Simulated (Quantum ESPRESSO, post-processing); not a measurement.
# H on fcc sites of Ni(111): a series in the coverage, part 2 of 2

What law, if any, do the results for H on fcc sites of Ni(111) follow against the coverage?

Quantum ESPRESSO 7.5; plane-wave DFT, PBE, GBRV ultrasoft pseudopotentials.

So far. Step 8 (Self-consistent run, 0.1667 ML): Inside the slab this potential holds the local part of the pseudopotentials, which can be repulsive at the nuclei; only its value in the vacuum has a meaning of its own. Step 9 (Relaxation with pw.x, 0.75 ML): The relaxation lowers the energy by 7 meV an atom. On the free atoms the largest force ends at 0.031 eV/Å.

## Step 10: SCF with pw.x, 0.75 ML

m6.esm.in

```
&control
  prefix = 'm6.esm'
  outdir = './out'
  pseudo_dir = './pseudo'
  calculation = 'scf'
  tprnfor = .true.
/
&system
  ibrav = 0
  nat = 15
  ntyp = 2
  ecutwfc = 40
  ecutrho = 200
  occupations = 'smearing'
  smearing = 'mv'
  degauss = 0.02
  assume_isolated = 'esm'
  esm_bc = 'bc1'
  nspin = 2
  starting_magnetization(1) = 0.12
/
&electrons
  conv_thr = 1e-07
  mixing_beta = 0.25
  electron_maxstep = 160
  mixing_mode = 'local-TF'
  mixing_ndim = 12
/
ATOMIC_SPECIES
  Ni  58.6934  ni_pbe_v1.4.uspp.F.UPF
  H   1.0080  h_pbe_v1.4.uspp.F.UPF
CELL_PARAMETERS angstrom
  4.97456844933298 0.00000000000000 0.00000000000000
  2.48728422466649 4.30810264998692 0.00000000000000
  0.00000000000000 0.00000000000000 18.82603589454892
ATOMIC_POSITIONS crystal
  Ni  -0.000000000000 0.500000000000 -0.131648843750
  Ni  0.500000000000 0.000000000000 -0.131648843750
  Ni  0.500000000000 0.500000000000 -0.131648843750
  Ni  0.000000000000 0.000000000000 -0.131648843750
  Ni  0.166666666700 0.666666666700 -0.023773820250
  Ni  0.666666666700 0.166666666700 -0.023773820250
  Ni  0.666666666700 0.666666666700 -0.023773820250
  Ni  0.166666666700 0.166666666700 -0.023773820250
  Ni  0.834360294400 0.331279411100 0.084428354650
  Ni  0.331279411100 0.834360294400 0.084428354650
  Ni  0.333333333300 0.333333333300 0.086619580150
  Ni  0.834360294400 0.834360294400 0.084428354650
  H   0.003325806800 0.498337096600 0.131648843750
  H   0.498337096600 0.003325806800 0.131648843750
  H   0.498337096600 0.498337096600 0.131648843750
K_POINTS automatic
  5 5 1 0 0 0
```

Started as:

```
$ OMP_NUM_THREADS=1 mpirun -n 16 pw.x -nk 2 -in m6.esm.in > m6.esm.out
```

It took 5.4 min on 16 MPI ranks of Arm Neoverse V2, shared host; peak memory 1.7 GiB.

Numbers from this step:

- free energy: -56090.2814 eV
- Fermi energy: -5.089 eV
- vacuum line at the lower end of the cell, over the Fermi level: 5.095 eV
- vacuum line at the upper end of the cell, over the Fermi level: 5.083 eV

Inside the slab this potential holds the local part of the pseudopotentials, which can be repulsive at the nuclei; only its value in the vacuum has a meaning of its own.

## Step 11: Relaxing the ions, 1 ML

System of this step: Ni(111), 3 layers, 1 sites a cell, 1 H on fcc sites. The cell holds 4 atoms: 3 Ni and 1 H. Cell: a = 2.487 Å, b = 2.487 Å, c = 18.826 Å, α = 90.0°, β = 90.0°, γ = 60.0°. It derives from Ni. Vacuum lies along c.

m7.relax.in

```
&control
  prefix = 'm7.relax'
  outdir = './out'
  pseudo_dir = './pseudo'
  nstep = 70
  forc_conv_thr = 0.0015
  calculation = 'relax'
/
&system
  ibrav = 0
  nat = 4
  ntyp = 2
  ecutwfc = 40
  ecutrho = 200
  occupations = 'smearing'
  smearing = 'mv'
  degauss = 0.02
  nspin = 2
  starting_magnetization(1) = 0.12
/
&electrons
  conv_thr = 1e-07
  mixing_beta = 0.3
  electron_maxstep = 120
  mixing_mode = 'local-TF'
/
&ions
/
ATOMIC_SPECIES
  Ni  58.6934  ni_pbe_v1.4.uspp.F.UPF
  H   1.0080  h_pbe_v1.4.uspp.F.UPF
CELL_PARAMETERS angstrom
  2.48728422466649 0.00000000000000 0.00000000000000
  1.24364211233325 2.15405132499346 0.00000000000000
  0.00000000000000 0.00000000000000 18.82603589454892
ATOMIC_POSITIONS crystal
  Ni  0.000000000000 0.000000000000 0.371566804386 0 0 0
  Ni  0.333333333400 0.333333333400 0.479441827923 0 0 0
  Ni  0.666666666700 0.666666666700 0.587316851460
  H   0.000000000000 0.000000000000 0.628433195614
K_POINTS automatic
  10 10 1 0 0 0
```

Started as:

```
$ OMP_NUM_THREADS=1 mpirun -n 16 pw.x -nk 4 -in m7.relax.in > m7.relax.out
```

Run time: 51 s. Hardware: 16 MPI ranks; peak memory 0.94 GiB.

Relaxation path:

| step | energy less that of the first step (eV) | largest force (eV/Å) |
| --- | --- | --- |
| 1 | 0.0000 | 0.4701 |
| 2 | -0.0052 | 0.4062 |
| 3 | -0.0095 | 0.3264 |
| 4 | -0.0140 | 0.2242 |
| 5 | -0.0174 | 0.1879 |
| 6 | -0.0189 | 0.2320 |
| 7 | -0.0207 | 0.2322 |
| 8 | -0.0234 | 0.1691 |
| 9 | -0.0247 | 0.0662 |
| 10 | -0.0250 | 0.0135 |

The atoms that moved most (Å):

| atom | dx | dy | dz | length |
| --- | --- | --- | --- | --- |
| H4 | 0.000 | 0.000 | 0.128 | 0.128 |
| Ni3 | 0.000 | 0.000 | 0.037 | 0.037 |

The relaxation lowers the energy by 6 meV an atom. On the free atoms the largest force ends at 0.013 eV/Å.

This step gave:

```
free energy            : -14026.6602 eV
Fermi energy           : 2.568 eV
magnetization          : 1.69 μB
absolute magnetization : 1.93 μB
site moments           : 0.7399, 0.7191, 0.2025, -0.0042 μB
```

## Step 12: Self-consistent run, 1 ML

m7.esm.in

```
&control
  prefix = 'm7.esm'
  outdir = './out'
  pseudo_dir = './pseudo'
  calculation = 'scf'
  tprnfor = .true.
/
&system
  ibrav = 0
  nat = 4
  ntyp = 2
  ecutwfc = 40
  ecutrho = 200
  occupations = 'smearing'
  smearing = 'mv'
  degauss = 0.02
  assume_isolated = 'esm'
  esm_bc = 'bc1'
  nspin = 2
  starting_magnetization(1) = 0.12
/
&electrons
  conv_thr = 1e-07
  mixing_beta = 0.25
  electron_maxstep = 160
  mixing_mode = 'local-TF'
  mixing_ndim = 12
/
ATOMIC_SPECIES
  Ni  58.6934  ni_pbe_v1.4.uspp.F.UPF
  H   1.0080  h_pbe_v1.4.uspp.F.UPF
CELL_PARAMETERS angstrom
  2.48728422466649 0.00000000000000 0.00000000000000
  1.24364211233325 2.15405132499346 0.00000000000000
  0.00000000000000 0.00000000000000 18.82603589454892
ATOMIC_POSITIONS crystal
  Ni  0.000000000000 0.000000000000 -0.131842563600
  Ni  0.333333333400 0.333333333400 -0.023967540100
  Ni  0.666666666700 0.666666666700 0.085858735100
  H   0.000000000000 0.000000000000 0.131842563600
K_POINTS automatic
  10 10 1 0 0 0
```

Started as:

```
$ OMP_NUM_THREADS=1 mpirun -n 16 pw.x -nk 4 -in m7.esm.in > m7.esm.out
```

Wall time 32 s (16 MPI ranks); peak memory 0.93 GiB.

This step gave:

| Item | Value |
| --- | --- |
| free energy | -14026.6600 eV |
| Fermi energy | -5.103 eV |
| magnetization | -1.69 μB |
| site moments | -0.7493, -0.7279, -0.2053, 0.0042 μB |
| vacuum line at the lower end of the cell, over the Fermi level | 5.107 eV |
| vacuum line at the upper end of the cell, over the Fermi level | 5.099 eV |

Inside the slab this potential holds the local part of the pseudopotentials, which can be repulsive at the nuclei; only its value in the vacuum has a meaning of its own.

## Step 13: The series side by side

The series in one table:

| the coverage | adsorption energy an atom, from the free molecule (eV) | work function of the upper face (eV) | work function of the lower face (eV) | moment (μB) |
| --- | --- | --- | --- | --- |
| 0 ML | - | 5.002 | 5.002 | 2.18 |
| 0.1667 ML | - | 5.047 | 5.023 | 12.72 |
| 0.25 ML | - | 5.018 | 5.038 | 8.21 |
| 0.3333 ML | - | 5.091 | 5.05 | 6.06 |
| 0.5 ML | -0.4982 | 5.063 | 5.07 | 3.92 |
| 0.6667 ML | -0.491 | 5.09 | 5.075 | 5.4 |
| 0.75 ML | -0.4969 | 5.083 | 5.095 | 7.37 |
| 1 ML | -0.4992 | 5.099 | 5.107 | -1.69 |

## Step 14: A check by hand

At 1 ML: E_ads = [-14026.6602 − 1 × (-14010.3087)]/1 − (-31.7044)/2 = -0.499 eV. Cells and meshes differ along the series, and any error of the slab's energy is multiplied by the number of slab cells an adsorbate, so no value is given under half a monolayer.

## Step 15: Results

```json
{"adsorption energy an atom, from the free molecule, at 0.5 ML and at 1 ML": "-0.50, -0.50 eV", "work function of the upper face, at 0 ML and at 1 ML": "5.00, 5.10 eV"}
```

What this shows: The series holds 8 members (PBE, GBRV ultrasoft). From 0.5 ML to 1 ML the adsorption energy an atom, from the free molecule goes from -0.50 to -0.50 eV by way of -0.49 at 0.6667 ML. From 0 ML to 1 ML the work function of the upper face goes from 5.00 to 5.10 eV, not quite steadily. The untouched lower face should keep its work function but moves by 0.11 eV, since the slab is thin and cells, meshes or relaxed layers differ between members; changes of the upper face are uncertain by about as much. Thin slabs, one site and one ordered pattern a coverage; no reconstruction or subsurface sites; meshes differ a little between cells.

[Logs are printed without paths, hosts, clocks, repeated set-up lines and the standing remarks that a program may print on its own settings, such as how far it seeks lower states.]

[Hosts, paths, dates, database ids (printed as entryN), source tags and the programs' standing remarks are cut or masked in the printed files.]

[Maps of the electrostatic potential energy from the unnamed code leave out the sawtooth potential of an applied field or a dipole correction, so their vacuum need not be flat; planar profiles and work functions include it.]
